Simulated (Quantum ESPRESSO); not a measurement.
# Carriers in TiO2 (invented, CdI2 type), part 2 of 6

Wanted: the gap, valleys, effective masses and constant-relaxation-time transport of TiO2 (invented, CdI2 type).

Quantum ESPRESSO 7.5; DFT PBE, scalar-relativistic, plane waves, GBRV ultrasoft pseudopotentials.

So far, gap on the ground-state mesh (eV): step 2 (a first look on a coarse mesh) 2.00.

### Step 3. Relaxation

Band edges move by tens of meV for each per cent of volume, so cell and ions are relaxed before anything is read from the bands.

relax.in

```
&CONTROL
  calculation   = 'vc-relax'
  prefix        = 'x'
  outdir        = './tmp'
  pseudo_dir    = './pseudo'
  tprnfor       = .true.
  tstress       = .true.
  forc_conv_thr = 2.0d-05
  etot_conv_thr = 1.0d-07
  nstep         = 40
/
&SYSTEM
  ibrav       = 0
  nat         = 3
  ntyp        = 2
  ecutwfc     = 45.0
  ecutrho     = 270.0
  occupations = 'fixed'
  nbnd        = 14
/
&ELECTRONS
  conv_thr         = 1.0d-11
  mixing_beta      = 0.7
  electron_maxstep = 100
/
&IONS
/
&CELL
  press_conv_thr = 0.1
/
ATOMIC_SPECIES
 Ti     47.8670  Ti.upf
 O      15.9990  O.upf
CELL_PARAMETERS angstrom
     2.835497870    0.000000000    0.000000000
    -1.417748935    2.455613188    0.000000000
     0.000000000    0.000000000    5.215170000
ATOMIC_POSITIONS crystal
 Ti     0.000000000   0.000000000   0.000000000
 O      0.333333333   0.666666667   0.221965000
 O      0.666666667   0.333333333   0.778035000
K_POINTS automatic
 9 9 6 0 0 0
```

Run with:

```console
OMP_NUM_THREADS=1 mpirun -n 4 pw.x -nk 4 -in relax.in > relax.out
```

Output:

```text
[banner, memory and clock lines left out]
Program PWSCF v.7.5

     Message from routine setup:
     using ibrav=0 with symmetry is DISCOURAGED, use correct ibrav instead

     G-vector sticks info

     bravais-lattice index     =            0
     lattice parameter (alat)  =       5.3583  a.u.
     unit-cell volume          =     245.0498 (a.u.)^3
     number of atoms/cell      =            3
     number of atomic types    =            2
     number of electrons       =        24.00
     number of Kohn-Sham states=           14
     kinetic-energy cutoff     =      45.0000  Ry
     charge density cutoff     =     270.0000  Ry
     scf convergence threshold =      1.0E-11
     mixing beta               =       0.7000
     number of iterations used =            8  plain     mixing
     energy convergence thresh.=      1.0E-07
     force convergence thresh. =      2.0E-05
     press convergence thresh. =      1.0E-01
     Exchange-correlation= SLA  PW   PBE  PBE
                           (   1   4   3   4   0   0   0)
     nstep                     =           40

     celldm(1)=   5.358314  celldm(2)=   0.000000  celldm(3)=   0.000000
     celldm(4)=   0.000000  celldm(5)=   0.000000  celldm(6)=   0.000000

     crystal axes: (cart. coord. in units of alat)
               a(1) = (   1.000000   0.000000   0.000000 )
               a(2) = (  -0.500000   0.866025   0.000000 )
               a(3) = (   0.000000   0.000000   1.839243 )

     reciprocal axes: (cart. coord. in units 2 pi/alat)
               b(1) = (  1.000000  0.577350 -0.000000 )
               b(2) = (  0.000000  1.154701  0.000000 )
               b(3) = (  0.000000 -0.000000  0.543702 )

     PseudoPot. # 1 for Ti read from file:
     ./pseudo/Ti.upf
     Pseudo is Ultrasoft + core correction, Zval = 12.0
     Using radial grid of  851 points,  6 beta functions with:
                l(1) =   0
                l(2) =   0
                l(3) =   1
                l(4) =   1
                l(5) =   2
                l(6) =   2
     Q(r) pseudized with  6 coefficients,  rinner =    1.000   1.000   1.000
                                                       1.000   1.000

     PseudoPot. # 2 for O  read from file:
     ./pseudo/O.upf
     Pseudo is Ultrasoft + core correction, Zval =  6.0
     Using radial grid of  737 points,  5 beta functions with:
                l(1) =   0
                l(2) =   0
                l(3) =   1
                l(4) =   1
                l(5) =   2
     Q(r) pseudized with  8 coefficients,  rinner =    0.900   0.900   0.900
                                                       0.900   0.900

     atomic species   valence    mass     pseudopotential
     Ti               12.00    47.86700     Ti( 1.00)
     O                 6.00    15.99900     O ( 1.00)

     12 Sym. Ops., with inversion, found

   Cartesian axes

     site n.     atom                  positions (alat units)
         1        Ti     tau(   1) = (   0.0000000   0.0000000   0.0000000  )
         2        O      tau(   2) = (  -0.0000000   0.5773503   0.4082476  )
         3        O      tau(   3) = (   0.5000000   0.2886751   1.4309955  )

     number of k points=    62
                       cart. coord. in units 2pi/alat
        k(    1) = (   0.0000000   0.0000000   0.0000000), wk =   0.0041152
        k(    2) = (   0.0000000   0.0000000   0.0906170), wk =   0.0082305
        k(    3) = (   0.0000000   0.0000000   0.1812340), wk =   0.0082305
        k(    4) = (   0.0000000   0.0000000  -0.2718510), wk =   0.0041152
        k(    5) = (   0.0000000   0.1283001   0.0000000), wk =   0.0246914
        k(    6) = (   0.0000000   0.1283001   0.0906170), wk =   0.0246914
        k(    7) = (   0.0000000   0.1283001   0.1812340), wk =   0.0246914
        k(    8) = (   0.0000000   0.1283001  -0.2718510), wk =   0.0246914
        k(    9) = (   0.0000000   0.2566001   0.0000000), wk =   0.0246914
        k(   10) = (   0.0000000   0.2566001   0.0906170), wk =   0.0246914
        k(   11) = (   0.0000000   0.2566001   0.1812340), wk =   0.0246914
        k(   12) = (   0.0000000   0.2566001  -0.2718510), wk =   0.0246914
        k(   13) = (   0.0000000   0.3849002   0.0000000), wk =   0.0246914
        k(   14) = (   0.0000000   0.3849002   0.0906170), wk =   0.0246914
        k(   15) = (   0.0000000   0.3849002   0.1812340), wk =   0.0246914
        k(   16) = (   0.0000000   0.3849002  -0.2718510), wk =   0.0246914
[...]
Dense  grid:    18369 G-vectors     FFT dimensions: (  30,  30,  54)

     Smooth grid:     9955 G-vectors     FFT dimensions: (  24,  24,  45)

     Check: negative core charge=   -0.000005

     Initial potential from superposition of free atoms

     starting charge      23.0000, renormalised to      24.0000

     negative rho (up, down):  1.189E-03 0.000E+00
     Starting wfcs are   18 randomized atomic wfcs

     per-process dynamical memory:    28.4 Mb

     Self-consistent Calculation

     iteration #  1     ecut=    45.00 Ry     beta= 0.70
     Davidson diagonalization with overlap
     ethr =  1.00E-02,  avg # of iterations =  2.0

     negative rho (up, down):  1.291E-03 0.000E+00

     total energy              =    -183.93971101 Ry
     estimated scf accuracy    <       0.37663890 Ry

     iteration #  2     ecut=    45.00 Ry     beta= 0.70
     Davidson diagonalization with overlap
     ethr =  1.57E-03,  avg # of iterations =  5.6

     negative rho (up, down):  1.050E-03 0.000E+00

     total energy              =    -182.84333183 Ry
     estimated scf accuracy    <      10.88141968 Ry

     iteration #  3     ecut=    45.00 Ry     beta= 0.70
     Davidson diagonalization with overlap
     ethr =  1.57E-03,  avg # of iterations =  5.1

     negative rho (up, down):  1.042E-03 0.000E+00

     total energy              =    -184.15668718 Ry
     estimated scf accuracy    <       0.12105673 Ry

     iteration #  4     ecut=    45.00 Ry     beta= 0.70
     Davidson diagonalization with overlap
     ethr =  5.04E-04,  avg # of iterations =  1.0

     negative rho (up, down):  1.055E-03 0.000E+00

     total energy              =    -184.14969643 Ry
     estimated scf accuracy    <       0.05560224 Ry

     iteration #  5     ecut=    45.00 Ry     beta= 0.70
     Davidson diagonalization with overlap
     ethr =  2.32E-04,  avg # of iterations =  2.0

     negative rho (up, down):  1.074E-03 0.000E+00

     total energy              =    -184.15295302 Ry
     estimated scf accuracy    <       0.00731602 Ry

     iteration #  6     ecut=    45.00 Ry     beta= 0.70
     Davidson diagonalization with overlap
[...]
Smooth grid:    11721 G-vectors     FFT dimensions: (  25,  25,  45)

     Check: negative core charge=   -0.000005

     Initial potential from superposition of free atoms

     starting charge      23.0000, renormalised to      24.0000

[...]
Starting wfcs are   18 randomized atomic wfcs

     per-process dynamical memory:    40.5 Mb

     Self-consistent Calculation

[...]
total energy              =    -184.20122636 Ry
[...]
iteration # 13     ecut=    45.00 Ry     beta= 0.70
     Davidson diagonalization with overlap
     ethr =  2.91E-12,  avg # of iterations =  4.0

[...]
total energy              =    -184.20122636 Ry
     estimated scf accuracy    <          3.2E-10 Ry

     iteration # 14     ecut=    45.00 Ry     beta= 0.70
     Davidson diagonalization with overlap
     ethr =  1.35E-12,  avg # of iterations =  1.1

[...]
total energy              =    -184.20122636 Ry
     estimated scf accuracy    <          1.6E-10 Ry

     iteration # 15     ecut=    45.00 Ry     beta= 0.70
     Davidson diagonalization with overlap
     ethr =  6.82E-13,  avg # of iterations =  2.8

     negative rho (up, down):  1.184E-03 0.000E+00

     total energy              =    -184.20122636 Ry
     estimated scf accuracy    <          6.2E-12 Ry

     iteration # 16     ecut=    45.00 Ry     beta= 0.70
     Davidson diagonalization with overlap
     ethr =  1.00E-13,  avg # of iterations =  4.0

     negative rho (up, down):  1.184E-03 0.000E+00

     total energy              =    -184.20122636 Ry
     estimated scf accuracy    <          3.3E-12 Ry

     iteration # 17     ecut=    45.00 Ry     beta= 0.70
     Davidson diagonalization with overlap
     ethr =  1.00E-13,  avg # of iterations =  1.0

     negative rho (up, down):  1.184E-03 0.000E+00

     total energy              =    -184.20122636 Ry
     estimated scf accuracy    <          1.6E-12 Ry

     iteration # 18     ecut=    45.00 Ry     beta= 0.70
     Davidson diagonalization with overlap
     ethr =  1.00E-13,  avg # of iterations =  1.0

     negative rho (up, down):  1.184E-03 0.000E+00

     total energy              =    -184.20122636 Ry
     estimated scf accuracy    <          2.6E-13 Ry

     iteration # 19     ecut=    45.00 Ry     beta= 0.70
     Davidson diagonalization with overlap
     ethr =  1.00E-13,  avg # of iterations =  1.0

     negative rho (up, down):  1.184E-03 0.000E+00

     total energy              =    -184.20122636 Ry
     estimated scf accuracy    <          1.2E-13 Ry

     iteration # 20     ecut=    45.00 Ry     beta= 0.70
     Davidson diagonalization with overlap
     ethr =  1.00E-13,  avg # of iterations =  1.0

     negative rho (up, down):  1.184E-03 0.000E+00

     End of self-consistent calculation

[...]
k =-0.0000-0.0000 0.0860 (  1456 PWs)   bands (ev):

[...]
k =-0.0000-0.0000 0.1720 (  1420 PWs)   bands (ev):

[...]
k =-0.0000 0.1216 0.0860 (  1456 PWs)   bands (ev):

[...]
k =-0.0000 0.1216 0.1720 (  1452 PWs)   bands (ev):

[...]
k =-0.0000 0.2433 0.0860 (  1460 PWs)   bands (ev):

[...]
k =-0.0000 0.2433 0.1720 (  1456 PWs)   bands (ev):

[...]
k =-0.0000 0.3649 0.0860 (  1461 PWs)   bands (ev):

[...]
k =-0.0000 0.3649 0.1720 (  1461 PWs)   bands (ev):

[...]
k =-0.0000 0.4866 0.0860 (  1457 PWs)   bands (ev):

[...]
k =-0.0000 0.4866 0.1720 (  1464 PWs)   bands (ev):

[...]
k = 0.1053 0.5474-0.0000 (  1478 PWs)   bands (ev):

[...]
k = 0.1053 0.5474 0.0860 (  1473 PWs)   bands (ev):

[...]
k = 0.1053 0.5474 0.1720 (  1472 PWs)   bands (ev):

[...]
k = 0.1053 0.5474-0.2579 (  1466 PWs)   bands (ev):

[...]
k = 0.2107 0.3649-0.0000 (  1460 PWs)   bands (ev):

[...]
k = 0.2107 0.3649 0.0860 (  1473 PWs)   bands (ev):

[...]
k = 0.2107 0.3649 0.1720 (  1467 PWs)   bands (ev):

[...]
k = 0.2107 0.3649-0.2579 (  1486 PWs)   bands (ev):

[...]
k = 0.2107 0.4866-0.0000 (  1471 PWs)   bands (ev):

[...]
k = 0.2107 0.4866 0.0860 (  1473 PWs)   bands (ev):

[...]
k = 0.2107 0.4866 0.1720 (  1478 PWs)   bands (ev):

[...]
k = 0.2107 0.4866-0.2579 (  1482 PWs)   bands (ev):

[...]
k = 0.3160 0.5474-0.0000 (  1476 PWs)   bands (ev):

[...]
k = 0.3160 0.5474 0.0860 (  1473 PWs)   bands (ev):

[...]
k = 0.3160 0.5474 0.1720 (  1482 PWs)   bands (ev):

[...]
k = 0.3160 0.5474-0.2579 (  1506 PWs)   bands (ev):

[...]
k =-0.0000 0.4866-0.0860 (  1457 PWs)   bands (ev):

   -52.2632 -28.8850 -28.4785 -28.4327 -12.4683 -11.7840  -0.3770   1.2204
[...]
k =-0.0000 0.4866-0.1720 (  1464 PWs)   bands (ev):

   -52.2632 -28.8850 -28.4785 -28.4327 -12.4705 -11.7812  -0.3958   1.2157
[...]
k =-0.1053 0.3041-0.0860 (  1463 PWs)   bands (ev):

   -52.2868 -28.6789 -28.5244 -28.4166 -12.5337 -11.9936   0.3352   0.8164
[...]
k =-0.1053 0.3041-0.1720 (  1461 PWs)   bands (ev):

   -52.2868 -28.6789 -28.5244 -28.4166 -12.5278 -12.0001   0.2871   0.8068
     1.1775   2.0568   2.6095   3.9196   7.2875   7.5901

          k =-0.1053 0.4257-0.0860 (  1464 PWs)   bands (ev):

   -52.2669 -28.8220 -28.4894 -28.4601 -12.3715 -11.9280  -0.0204   0.8461
     1.5167   2.2325   2.4806   3.5268   7.1692   7.7548

          k =-0.1053 0.4257-0.1720 (  1469 PWs)   bands (ev):

   -52.2669 -28.8220 -28.4894 -28.4601 -12.3724 -11.9267  -0.0433   0.8251
     1.5022   2.3046   2.4835   3.5480   7.1644   7.7548

          k =-0.2107 0.4866-0.0860 (  1473 PWs)   bands (ev):

   -52.2563 -28.8061 -28.5823 -28.4673 -12.2179 -11.9552   0.2062   0.6277
     1.6104   2.2507   2.4723   3.2295   7.0278   7.8357

          k =-0.2107 0.4866-0.1720 (  1478 PWs)   bands (ev):

   -52.2563 -28.8061 -28.5823 -28.4673 -12.2195 -11.9535   0.1909   0.6101
     1.6216   2.2446   2.5054   3.2429   7.0376   7.8401

     highest occupied, lowest unoccupied level (ev):     4.0186    6.6995

!    total energy              =    -184.20122636 Ry
     estimated scf accuracy    <          1.4E-14 Ry

     The total energy is the sum of the following terms:
     one-electron contribution =    -149.86575668 Ry
     hartree contribution      =      82.75964306 Ry
     xc contribution           =     -32.59553021 Ry
     ewald contribution        =     -84.49958252 Ry

     convergence has been achieved in  20 iterations

     negative rho (up, down):  1.184E-03 0.000E+00

     Forces acting on atoms (cartesian axes, Ry/au):

     atom    1 type  1   force =     0.00000000   -0.00000000   -0.00000000
     atom    2 type  2   force =     0.00000000    0.00000000   -0.00011898
     atom    3 type  2   force =    -0.00000000   -0.00000000    0.00011898

     Total force =     0.000168     Total SCF correction =     0.000000

     Computing stress (Cartesian axis) and pressure

     negative rho (up, down):  1.184E-03 0.000E+00
          total   stress  (Ry/bohr**3)                   (kbar)     P=       -0.66
  -0.00000469  -0.00000000  -0.00000000           -0.69       -0.00       -0.00
   0.00000000  -0.00000469  -0.00000000            0.00       -0.69       -0.00
   0.00000000   0.00000000  -0.00000407            0.00        0.00       -0.60

     XML data file, charge density, pseudopotentials, collected wavefunctions
```

Wall time 100 s (4 MPI ranks of Intel Xeon Platinum 8488C (Sapphire Rapids), shared host); peak memory 0.09 GiB.

Relaxation path:

| step | energy less that of the first step (eV) | largest force (eV/Å) | volume (Å³) |
| --- | --- | --- | --- |
| 1 | 0.0000 | 2.6125 | 36.31 |
| 2 | -0.4739 | 1.0869 | 36.25 |
| 3 | -0.6206 | 0.2813 | 37.03 |
| 4 | -0.6253 | 0.0898 | 37.12 |
| 5 | -0.6259 | 0.0632 | 37.21 |
| 6 | -0.6265 | 0.0441 | 37.32 |
| 7 | -0.6274 | 0.0275 | 37.46 |
| 8 | -0.6285 | 0.0118 | 37.65 |
| 9 | -0.6301 | 0.0039 | 37.92 |
| 10 | -0.6320 | 0.0198 | 38.31 |
| 11 | -0.6344 | 0.0355 | 38.88 |
| 12 | -0.6369 | 0.0492 | 39.71 |
| 13 | -0.6391 | 0.0573 | 40.94 |
| 14 | -0.6401 | 0.0389 | 41.95 |
| 15 | -0.6404 | 0.0117 | 42.45 |
| 16 | -0.6404 | 0.0027 | 42.59 |
| 17 | -0.6404 | 0.0000 | 42.59 |
| 18 | -0.6404 | 0.0000 | 42.58 |
| 19 | -0.6425 | 0.0031 | 42.58 |

| conventional cell, symmetrised | before | after | change |
| --- | --- | --- | --- |
| a (Å) | 2.835 | 2.991 | +5.5 % |
| b (Å) | 2.835 | 2.991 | +5.5 % |
| c (Å) | 5.215 | 5.497 | +5.4 % |
| volume (Å³/atom) | 12.10 | 14.19 | +17.3 % |

The atoms that moved most (Å, as changes of fractional coordinates times the final cell):

| atom | dx | dy | dz | length |
| --- | --- | --- | --- | --- |
| O2 | 0.000 | 0.000 | -0.254 | 0.254 |
| O3 | 0.000 | 0.000 | 0.254 | 0.254 |

Final coordinates:

```
CELL_PARAMETERS angstrom
2.99075 0.00000 0.00000
-1.49537 2.59006 0.00000
0.00000 0.00000 5.49674
ATOMIC_POSITIONS crystal
Ti 0.00000 0.00000 0.00000
O 0.33333 0.66667 0.17573
O 0.66667 0.33333 0.82427
```

Numbers from this step:

```yaml
free_energy: -2506.1854 eV
energy_per_atom: -835.3951 eV
volume_per_atom: 14.19 Å³
pressure: -0.06600 GPa
gap_on_the_ground_state_mesh: 2.681 eV
```

The relaxation ends with a largest force of 0.0031 eV/Å.

(Part 2 of 6 ends here.)

[Launcher and loader lines and one remark on files are left out of these logs.]

[Logs are printed without paths, hosts, clocks, repeated set-up lines and the standing remarks that a program may print on its own settings, such as how far it seeks lower states.]

[Hosts, paths, dates, database ids (printed as entryN), source tags and the programs' standing remarks are cut or masked in the printed files.]
